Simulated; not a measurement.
# H-SiC-F chair monolayer in a perpendicular field

What dipole does a perpendicular field induce in the H-SiC-F chair monolayer, and does the gap follow? A positive field points along +c.

Program: an electronic-structure code. Level of theory: plane-wave DFT, PBE-D3(BJ), built-in PAW (set soft_1); PAW set soft_1. Results are calculated unless marked as measured.

## 1. The starting structure

The cell holds 4 atoms: 1 F, 1 C, 1 Si and 1 H. Its edges and angles: a = 3.086 Å, b = 3.086 Å, c = 37.773 Å, α = 90.0°, β = 90.0°, γ = 120.0°. Vacuum lies along c.

As a file:

```cif
data_structure
_symmetry_space_group_name_H-M 'P 1'
_symmetry_Int_Tables_number 1
_cell_length_a 3.0855
_cell_length_b 3.0855
_cell_length_c 37.7733
_cell_angle_alpha 90.000
_cell_angle_beta 90.000
_cell_angle_gamma 120.000
_cell_volume 311.43
loop_
_atom_site_label
_atom_site_type_symbol
_atom_site_fract_x
_atom_site_fract_y
_atom_site_fract_z
_atom_site_occupancy
F1 F 0.66667 0.33333 0.45535 1
C2 C 0.66667 0.33333 0.49056 1
Si3 Si 0.33333 0.66667 0.50706 1
H4 H 0.33333 0.66667 0.54465 1
```

## 2. Relaxation

The starting cell is a guess, so the in-plane lattice and the atoms are relaxed first, with the slab cut off from its images along the normal.

Input file input.yaml:

```yaml
crystal:
  lattice:
    - [3.0855, 0.0, 0.0]
    - [-1.54275, 2.6721213834, 0.0]
    - [0.0, 0.0, 37.7733333313]
  atoms:
    - { symbol: F, position: [0.6666666667, 0.3333333333, 0.455347688] }
    - { symbol: C, position: [0.6666666667, 0.3333333333, 0.4905577127] }
    - { symbol: Si, position: [0.3333333333, 0.6666666667, 0.5070596541] }
    - { symbol: H, position: [0.3333333333, 0.6666666667, 0.544652312] }
  periodic: [true, true, false]
kpoints:
  mp_grid: { grid: [12, 12, 1] }
hamiltonian:
  xc: pbe
  dispersion: d3bj
  pseudopotentials: { kind: paw, paw: { folder: soft_1 } }
scf:
  occupations: { method: fermi_dirac, width: 0.05 }
  convergence: { dr2_threshold: 1.0e-09 }
relax:
  f_tol: 0.004
  max_steps: 90
  cell: {}
output:
  write_potential: true
  write_density: true
  volumetric_format: npy
```

Started as:

```sh
$ dft run input.yaml --threads 2 --pin off --max-ram 3072MiB --backend cpu --events-out ev --progress --plain --runs-dir out
```

Numbers of over 12 decimals in the logs are rounded to 6 here.

Output:

```text
Warning: relax.cell: scf.convergence.dr2_threshold = 1e-9 eV is looser than the 2.23656050889e-10 eV advised for a relaxation that steers and ends on the stress (1e-10 eV for each atom of the cell: 4, times the square of relax.cell.stress_2d_tol = 0.05 N/m over 13.4 Å (the atoms' height at the walk's start and 5 Å past either face), 3.739e-2 GPa, over a crystal's default 0.05). What an SCF threshold leaves in a stress goes as its square root, and in the free energy as the threshold itself, and one threshold admits the most on a small cell: [figures from the program's tests cut] Set scf.convergence.dr2_threshold to 2.23656050889e-10 eV or tighter. [rest of the remark cut]
Engine: dft, x86_64-unknown-linux-gnu
Pseudopotentials: kind: paw
Pseudopotential: F, paw, valence charge 7, recommended cutoff 420 eV (normal), soft_1/F.paw
Pseudopotential: C, paw, valence charge 4, recommended cutoff 420 eV (normal), soft_1/C.paw
Pseudopotential: Si, paw, valence charge 4, recommended cutoff 420 eV (normal), soft_1/Si.paw
Pseudopotential: H, paw, valence charge 1, recommended cutoff 420 eV (normal), soft_1/H.paw
Functional definition: PBE
  parameter kappa = 0.804
  parameter beta = 0.066725
  exchange = pbe_x(kappa = kappa, mu = beta*pi^2/3)
  correlation = pbe_c(beta = beta)
Crystal: 4 atoms, lattice volume = 311.435 Å³
Basis set: ecut = 420 eV, 6055 PW (Γ), exchange–correlation on 48×48×512 points (8 copies of the dense FFT grid, shifted against one another)
Bands: 12, of which v1, the nominal top of the filled ones, is band 8 counted from 1 (7 counted from 0)
Symmetry: 6 space group operations
Space group: P3m1 (ITA 156), of the structure as read, at distance tolerance 6.8e-5 Å
k-points: 19 of 144 (time reversal used)
Non-local potential: F, projectors of the file, l = 0: 2, l = 1: 2, l = 2: 1
Non-local potential: C, projectors of the file, l = 0: 2, l = 1: 2, l = 2: 1
Non-local potential: Si, projectors of the file, l = 0: 2, l = 1: 2, l = 2: 1
Non-local potential: H, projectors of the file, l = 0: 2, l = 1: 1
PAW form: soft (Blöchl's): semilocal exchange-correlation on the pseudo side does not see the compensation charge
PAW one-centre angular grid: F, 110 points (default); XC on 64 Gauss nodes
PAW one-centre angular grid: C, 110 points (default); XC on 64 Gauss nodes
PAW one-centre angular grid: Si, 110 points (default); XC on 64 Gauss nodes
PAW one-centre angular grid: H, 110 points (default); XC on 64 Gauss nodes
Initial density: superposition of atomic densities (neutral atoms: chi_scale 0, normalization atom)
Initial wavefunctions: pseudopotential atomic-orbital guess
Functional: x = pbe(κ = 0.804, μ = 0.219515), c = pbe(β = 0.066725)
SCF iter   1: F=—  HF=-1711.397966 eV  |F-HF|=—  |Δ(HF+E_count)|=         —  Δρ=4.46e-2  dr2=4.87e0  ethr=3.10e-3  ⟨swp⟩=13.6  Hψ=2700  notcnv=0
preconditioner: auto → Resta (q_TF=auto, 1.663 Å⁻¹)  ε∞=1.4  [insulator: Δε(μ)=3.710 eV  Ē_g=12.982 eV  σ=0.050 eV  W_gap=1.00  n_scr=20 (ndim 8)  ℏωp=7.9 eV  f_vac=0.822  D(μ)=0.00/eV (n_scr^D=0)  ε∞_Penn≈1.4  vacuum switching on, ρ_ref=1.2e-2 e/Å³]
SCF iter   2: F=—  HF=-1710.033823 eV  |F-HF|=—  |Δ(HF+E_count)|=    1.36e0  Δρ=1.68e-2  dr2=7.69e-1  ethr=3.10e-3  ⟨swp⟩=5.6  Hψ=872  notcnv=0
SCF iter   3: F=—  HF=-1709.930961 eV  |F-HF|=—  |Δ(HF+E_count)|=   1.03e-1  Δρ=8.42e-3  dr2=3.79e-1  ethr=3.10e-3  ⟨swp⟩=4.4  Hψ=660  notcnv=0
SCF iter   4: F=—  HF=-1709.859114 eV  |F-HF|=—  |Δ(HF+E_count)|=   7.18e-2  Δρ=3.31e-3  dr2=2.25e-2  ethr=2.37e-3  ⟨swp⟩=4.8  Hψ=619  notcnv=0
SCF iter   5: F=—  HF=-1709.857503 eV  |F-HF|=—  |Δ(HF+E_count)|=   1.61e-3  Δρ=7.92e-4  dr2=1.20e-3  ethr=1.41e-4  ⟨swp⟩=3.5  Hψ=635  notcnv=0
SCF iter   6: F=—  HF=-1709.857693 eV  |F-HF|=—  |Δ(HF+E_count)|=   1.90e-4  Δρ=3.15e-4  dr2=1.35e-4  ethr=7.51e-6  ⟨swp⟩=2.9  Hψ=451  notcnv=0
SCF iter   7: F=—  HF=-1709.857768 eV  |F-HF|=—  |Δ(HF+E_count)|=   7.46e-5  Δρ=4.96e-5  dr2=3.86e-6  ethr=8.42e-7  ⟨swp⟩=2.7  Hψ=422  notcnv=0
SCF iter   8: F=—  HF=-1709.857743 eV  |F-HF|=—  |Δ(HF+E_count)|=   2.51e-5  Δρ=9.89e-6  dr2=1.45e-7  ethr=2.41e-8  ⟨swp⟩=2.7  Hψ=445  notcnv=0
SCF iter   9: F=—  HF=-1709.857792 eV  |F-HF|=—  |Δ(HF+E_count)|=   4.87e-5  Δρ=1.10e-6  dr2=2.59e-9  ethr=9.08e-10  ⟨swp⟩=3.0  Hψ=469  notcnv=0
SCF iter  10: F=-1709.857792 eV  HF=-1709.857792 eV  |F-HF|=1.22e-10  |Δ(HF+E_count)|=   2.67e-9  Δρ=1.71e-7  dr2=5.08e-11  ethr=6.25e-12  ⟨swp⟩=11.9  Hψ=1751  notcnv=0
SCF 1 converged in 10 iterations: F = -1709.857792 eV  dr2 = 5.08e-11
  greatest PAW one-centre occupation: 0.932 electrons in one spin orbital (limit 2), on the F atom at site 0 (counted from 0), in its partial waves of l = 0
relax step   1: F+E_penalty+E_count = -1709.85779151 eV  Δ(F+E_penalty+E_count) = +0.000e0 eV  max|allowed force component| = 3.697e0 eV/Å  Δτ_max = 0.0000 Å  P = +3.007 N/m  Ω = 311.435 Å³  fix = [c, alpha, beta]  reactions: c +0.000 N/m  (10 SCF iters, accepted)
Crystal: 4 atoms, lattice volume = 315.614 Å³
Basis set: ecut = 420 eV, 6151 PW (Γ), exchange–correlation on 48×48×512 points (8 copies of the dense FFT grid, shifted against one another)
Initial density: handed on by an earlier stage of this run
Initial wavefunctions: those handed on with the density
iter 1 solved again at ethr=3.76e-4 eV; its pass at ethr=3.10e-3 eV (dr2=6.01e-2 eV) is discarded
SCF iter   1: F=—  HF=-1710.055386 eV  |F-HF|=—  |Δ(HF+E_count)|=         —  Δρ=7.45e-3  dr2=6.05e-2  ethr=3.76e-4  ⟨swp⟩=1.9  Hψ=2256  notcnv=0
preconditioner: auto → Resta (q_TF=auto, 1.660 Å⁻¹)  ε∞=1.5  [insulator: Δε(μ)=2.538 eV  Ē_g=11.439 eV  σ=0.050 eV  W_gap=1.00  n_scr=18 (ndim 8)  ℏωp=7.8 eV  f_vac=0.833  D(μ)=0.00/eV (n_scr^D=0)  ε∞_Penn≈1.5  vacuum switching on, ρ_ref=9.5e-3 e/Å³]
SCF iter   2: F=—  HF=-1710.040421 eV  |F-HF|=—  |Δ(HF+E_count)|=   1.50e-2  Δρ=3.10e-3  dr2=6.23e-3  ethr=3.76e-4  ⟨swp⟩=3.8  Hψ=560  notcnv=0
SCF iter   3: F=—  HF=-1710.041444 eV  |F-HF|=—  |Δ(HF+E_count)|=   1.02e-3  Δρ=1.16e-3  dr2=3.77e-3  ethr=3.89e-5  ⟨swp⟩=2.9  Hψ=511  notcnv=0
SCF iter   4: F=—  HF=-1710.040956 eV  |F-HF|=—  |Δ(HF+E_count)|=   4.88e-4  Δρ=5.63e-4  dr2=3.13e-4  ethr=2.36e-5  ⟨swp⟩=2.6  Hψ=448  notcnv=0
SCF iter   5: F=—  HF=-1710.041025 eV  |F-HF|=—  |Δ(HF+E_count)|=   6.85e-5  Δρ=1.46e-4  dr2=1.28e-5  ethr=1.96e-6  ⟨swp⟩=2.9  Hψ=446  notcnv=0
SCF iter   6: F=—  HF=-1710.041096 eV  |F-HF|=—  |Δ(HF+E_count)|=   7.11e-5  Δρ=2.81e-5  dr2=1.13e-6  ethr=8.01e-8  ⟨swp⟩=2.8  Hψ=439  notcnv=0
SCF iter   7: F=—  HF=-1710.041141 eV  |F-HF|=—  |Δ(HF+E_count)|=   4.47e-5  Δρ=7.36e-6  dr2=7.03e-8  ethr=7.05e-9  ⟨swp⟩=2.9  Hψ=440  notcnv=0
[...]
SCF iter   7: F=—  HF=-1710.088635 eV  |F-HF|=—  |Δ(HF+E_count)|=   4.89e-5  Δρ=3.87e-6  dr2=2.71e-8  ethr=2.26e-9  ⟨swp⟩=3.1  Hψ=484  notcnv=0
SCF iter   8: F=-1710.088635 eV  HF=-1710.088635 eV  |F-HF|=1.78e-9  |Δ(HF+E_count)|=   3.33e-8  Δρ=6.73e-7  dr2=7.10e-10  ethr=6.25e-12  ⟨swp⟩=10.6  Hψ=2043  notcnv=0
SCF 3 converged in 8 iterations: F = -1710.088635 eV  dr2 = 7.10e-10
relax step   3: F+E_penalty+E_count = -1710.08863536 eV  Δ(F+E_penalty+E_count) = -4.749e-2 eV  max|allowed force component| = 4.151e-1 eV/Å  Δτ_max = 0.0191 Å  P = -0.023 N/m  Ω = 322.851 Å³  energy of the carried Pulay correction = -2.954e-3 eV  fix = [c, alpha, beta]  reactions: c -0.000 N/m  (8 SCF iters, accepted)
[...]
relax step   4: F+E_penalty+E_count = -1710.09138390 eV  Δ(F+E_penalty+E_count) = -2.749e-3 eV  max|allowed force component| = 1.024e-1 eV/Å  Δτ_max = 0.0071 Å  P = -0.148 N/m  Ω = 323.366 Å³  energy of the carried Pulay correction = -3.084e-3 eV  fix = [c, alpha, beta]  reactions: c -0.000 N/m  (8 SCF iters, accepted)
[...]
relax step   5: F+E_penalty+E_count = -1710.09171953 eV  Δ(F+E_penalty+E_count) = -3.356e-4 eV  max|allowed force component| = 3.249e-2 eV/Å  Δτ_max = 0.0030 Å  P = +0.020 N/m  Ω = 322.856 Å³  energy of the carried Pulay correction = -2.955e-3 eV  fix = [c, alpha, beta]  reactions: c +0.000 N/m  (7 SCF iters, accepted)
[...]
relax step   6: F+E_penalty+E_count = -1710.09174529 eV  Δ(F+E_penalty+E_count) = -2.576e-5 eV  max|allowed force component| = 1.500e-3 eV/Å  Δτ_max = 0.0009 Å  P = +0.005 N/m  Ω = 322.846 Å³  energy of the carried Pulay correction = -2.952e-3 eV  fix = [c, alpha, beta]  reactions: c +0.000 N/m  (6 SCF iters, accepted)
[...]
relax step   7: F+E_penalty+E_count = -1710.09561972 eV  Δ(F+E_penalty+E_count) = -3.874e-3 eV  max|allowed force component| = 8.164e-4 eV/Å  Δτ_max = 0.0000 Å  P = +0.111 N/m  Ω = 322.846 Å³  fix = [c, alpha, beta]  reactions: c +0.000 N/m  stress off target by 1.11e-1 N/m on what of the cell is left free  SCF on the basis re-selected at this cell (its energy is not comparable with the rows above)  (8 SCF iters)
[...]
relax step   8: F+E_penalty+E_count = -1710.09554957 eV  Δ(F+E_penalty+E_count) = +7.015e-5 eV  max|allowed force component| = 2.331e-3 eV/Å  Δτ_max = 0.0003 Å  P = +0.012 N/m  Ω = 323.290 Å³  energy of the carried Pulay correction = -1.157e-4 eV  fix = [c, alpha, beta]  reactions: c +0.000 N/m  (6 SCF iters, accepted)
iter 1 solved again at ethr=1.63e-7 eV; its pass at ethr=3.10e-3 eV (dr2=2.61e-5 eV) is discarded
SCF iter   1: F=—  HF=-1710.095341 eV  |F-HF|=—  |Δ(HF+E_count)|=         —  Δρ=1.71e-5  dr2=3.50e-8  ethr=1.63e-7  ⟨swp⟩=5.7  Hψ=3604  notcnv=0
preconditioner: auto → Resta (q_TF=auto, 1.653 Å⁻¹)  ε∞=1.5  [insulator: Δε(μ)=2.690 eV  Ē_g=11.186 eV  σ=0.050 eV  W_gap=1.00  n_scr=18 (ndim 8)  ℏωp=7.7 eV  f_vac=0.832  D(μ)=0.00/eV (n_scr^D=0)  ε∞_Penn≈1.5  vacuum switching on, ρ_ref=9.1e-3 e/Å³]
SCF iter   2: F=—  HF=-1710.095579 eV  |F-HF|=—  |Δ(HF+E_count)|=   2.38e-4  Δρ=8.53e-6  dr2=2.25e-8  ethr=2.19e-10  ⟨swp⟩=4.1  Hψ=626  notcnv=0
SCF iter   3: F=—  HF=-1710.095643 eV  |F-HF|=—  |Δ(HF+E_count)|=   6.47e-5  Δρ=4.72e-6  dr2=8.47e-9  ethr=1.41e-10  ⟨swp⟩=2.4  Hψ=386  notcnv=0
iter 4 met the thresholds in force, and the SCF goes on: an eigenvalue changes by 51.75 meV, over its tolerance of 1.04 meV (output.eigenvalues, Limitations)
SCF iter   4: F=-1710.095693 eV  HF=-1710.095688 eV  |F-HF|=4.22e-6  |Δ(HF+E_count)|=   4.50e-5  Δρ=7.56e-7  dr2=1.14e-10  ethr=6.25e-12  ⟨swp⟩=17.9  Hψ=2396  notcnv=0
iter 5 met the thresholds in force, and the SCF goes on: an eigenvalue changes by 2.52 meV, over its tolerance of 1.01 meV (output.eigenvalues, Limitations)
SCF iter   5: F=-1710.095693 eV  HF=-1710.095692 eV  |F-HF|=1.23e-7  |Δ(HF+E_count)|=   4.10e-6  Δρ=6.88e-8  dr2=7.14e-12  ethr=1.00e-12  ⟨swp⟩=12.0  Hψ=1823  notcnv=0
Mixer restart at iter 5: flushing history
SCF iter   6: F=-1710.095693 eV  HF=-1710.095693 eV  |F-HF|=3.46e-11  |Δ(HF+E_count)|=   1.23e-7  Δρ=3.07e-8  dr2=1.00e-11  ethr=1.00e-12  ⟨swp⟩=9.6  Hψ=1565  notcnv=0
SCF 9 converged in 6 iterations: F = -1710.095693 eV  dr2 = 1.00e-11
relax step   9: F+E_penalty+E_count = -1710.09569253 eV  Δ(F+E_penalty+E_count) = -1.430e-4 eV  max|allowed force component| = 2.331e-3 eV/Å  Δτ_max = 0.0000 Å  P = +0.014 N/m  Ω = 323.290 Å³  fix = [c, alpha, beta]  reactions: c +0.000 N/m  stress off target by 1.39e-2 N/m on what of the cell is left free  SCF on the basis re-selected at this cell (its energy is not comparable with the rows above)  (6 SCF iters)
basis re-selected at this cell: Δ(F+E_penalty+E_count) = -1.430e-4 eV, ΔP = +0.001 N/m vs the last step (what re-selecting the basis moved, of the pressure what is left beyond the Pulay correction that the steps carried, after the strain that the cell walked since its last selection, with what the two solves' SCF thresholds leave and, on support functions, any second-order correction that the steps lacked; it is no m [...]
SCF converged after 6 iterations
an eigenvalue changed by more than its tolerance at an iteration that met the thresholds in force, so the SCF went on 2 times, its first undamped step at iteration 5: the last check found none over its tolerance
Free energy (F): -1710.095693 eV
Harris-Foulkes:  -1710.095693 eV  (|F-HF|=3.46e-11)
Internal energy: -1710.095693 eV  (E = F + TS)
E sigma→0 (E₀):  -1710.095693 eV
Fermi energy:    -5.007364 eV
--- Per-component energies (eV) ---
  E_band       = -226.009633
  E_kinetic    = 338.980828
  E_local      = -22841.482132  (includes V_loc(G=0)·N_el)
  E_nonlocal   = 133.397611
  E_hartree    = 11220.331549
  E_xc         = -189.034183
  E_vxc        = -215.453153  (∫ρ·V_xc dr)
  E_paw        = -816.508134  (= ΣΔE_a)
  E_vpaw       = -82.115728  (= ΣTr[D̂ρ^β])
  E_aug_tail   = -0.000262  (compensation charges beyond the density's cutoff)
  E_ewald      = 10444.569314
  E_disp       = -0.350284  (pairwise vdW)
  E_smearing   = -0.000000  (= −TS)
  E_closure    = 0.000000  (closes the sum)
  Σ components = -1710.095693   (vs F -1710.095693, Δ=0.00e0)
--- Forces (eV/Å), atoms counted from 1 ---
  atom   1  F      0.00000000     0.00000000    -0.00150408
  atom   2  C     -0.00000000     0.00000000     0.00233162
  atom   3  Si     0.00000000     0.00000000     0.00111606
  atom   4  H      0.00000000     0.00000000    -0.00193965
  max |Σ_I F_I| component: 3.94e-6 eV/Å
--- 2D stress c σ (N/m, compression-positive) ---
        0.013856       0.000000      -0.000000
       -0.000000       0.013856       0.000000
       -0.000000       0.000000       0.000000
  P = ½ c Tr σ = 0.0139 N/m
--- Band table (eV; the first three rows and the last of 19) ---
  k-point 0: bands = [... 4 lower, -10.6562, -10.5789, -6.3755, -6.3755, -3.6857, -1.8174 (-1.8174°), -1.0042, -0.4188]
  k-point 1: bands = [... 4 lower, -10.6939, -10.4872, -6.8007, -6.4893, -3.4314, -1.6594 (-1.6594°), -0.8621, -0.2754]
  k-point 2: bands = [... 4 lower, -10.7967, -10.4233, -7.6485, -6.7624, -2.9741, -1.3830 (-1.3830°), -0.4771, -0.1864]
  k-point 18: bands = [... 4 lower, -12.2980, -10.9039, -9.2473, -8.2772, -1.4037, -1.3906, 1.4489, 2.5684]
  ° read free of the cell's end (the report's vacuum.weakly_bound_levels)
--- Relaxed structure (7 steps of the walk, 7 accepted, 2 SCFs on fresh bases) ---
  F+E_penalty+E_count = -1710.09569253 eV   max|allowed force component| = 2.331e-3 eV/Å   (the final SCF, on the basis selected at the relaxed cell)
  cell:  # Å, volume = 323.2903 Å³
    - [3.143680, 0, 0]
    - [-1.571840, 2.722507, 0]
    - [0, 0, 37.7733333313]
  atoms:
    - { symbol: F, position: [0.666667, 0.333333, 0.453348] }
    - { symbol: C, position: [0.666667, 0.333333, 0.491139] }
    - { symbol: Si, position: [0.333333, 0.666667, 0.506735] }
    - { symbol: H, position: [0.333333, 0.666667, 0.546394] }
```

Wall time 28 s (2 threads of Intel Xeon Platinum 8559C (Emerald Rapids), shared host); peak memory 0.57 GiB; 53 s of CPU time.

The steps of the relaxation:

| step | energy less that of the first step (eV) | largest force component (eV/Å) | volume (Å³) |
| --- | --- | --- | --- |
| 1 | 0.0000 | 3.6971 | 311.43 |
| 2 | -0.1833 | 1.5421 | 315.61 |
| 3 | -0.2308 | 0.4151 | 322.85 |
| 4 | -0.2336 | 0.1024 | 323.37 |
| 5 | -0.2339 | 0.0325 | 322.86 |
| 6 | -0.2340 | 0.0015 | 322.85 |
| 7* | -0.2378 | 0.0008 | 322.85 |
| 8 | -0.2378 | 0.0023 | 323.29 |
| 9* | -0.2379 | 0.0023 | 323.29 |

Relaxation steps marked * repeat the geometry before them on a plane-wave basis chosen anew for their cell, so energy and pressure can jump there.

The run keeps the 6 symmetry operations that it works with, so distortions that break them were not tested.

| cell as run | before | after | change |
| --- | --- | --- | --- |
| a (Å) | 3.086 | 3.144 | +1.9 % |
| b (Å) | 3.086 | 3.144 | +1.9 % |

The atoms that moved most (Å, along periodic axes as changes of fractional coordinates times the final cell, across vacuum about the mean position):

| atom | dx | dy | dz | length |
| --- | --- | --- | --- | --- |
| F1 | 0.000 | 0.000 | -0.076 | 0.076 |
| H4 | 0.000 | 0.000 | 0.066 | 0.066 |
| C2 | 0.000 | 0.000 | 0.022 | 0.022 |
| Si3 | 0.000 | 0.000 | -0.012 | 0.012 |

The relaxed structure:

```xyz
4
Lattice="3.1437 0.0000 0.0000 -1.5718 2.7225 0.0000 0.0000 0.0000 37.7733" Properties=species:S:1:pos:R:3
F     1.5718    0.9075   17.1245
C     1.5718    0.9075   18.5520
Si    0.0000    1.8150   19.1411
H     0.0000    1.8150   20.6391
```

Numbers from this step:

- gap on the k-mesh: 2.690 eV

The lattice constant a goes from 3.086 to 3.144 Å.

[end of part 1 of 2]

[Logs are printed without paths, hosts, clocks, repeated set-up lines and the standing remarks that a program may print on its own settings, such as how far it seeks lower states.]

[Hosts, paths, dates, database ids (printed as entryN), source tags and the programs' standing remarks are cut or masked in the printed files.]

[Maps of the electrostatic potential energy from the program leave out the sawtooth potential of an applied field or a dipole correction, so their vacuum need not be flat; planar profiles and work functions include it.]
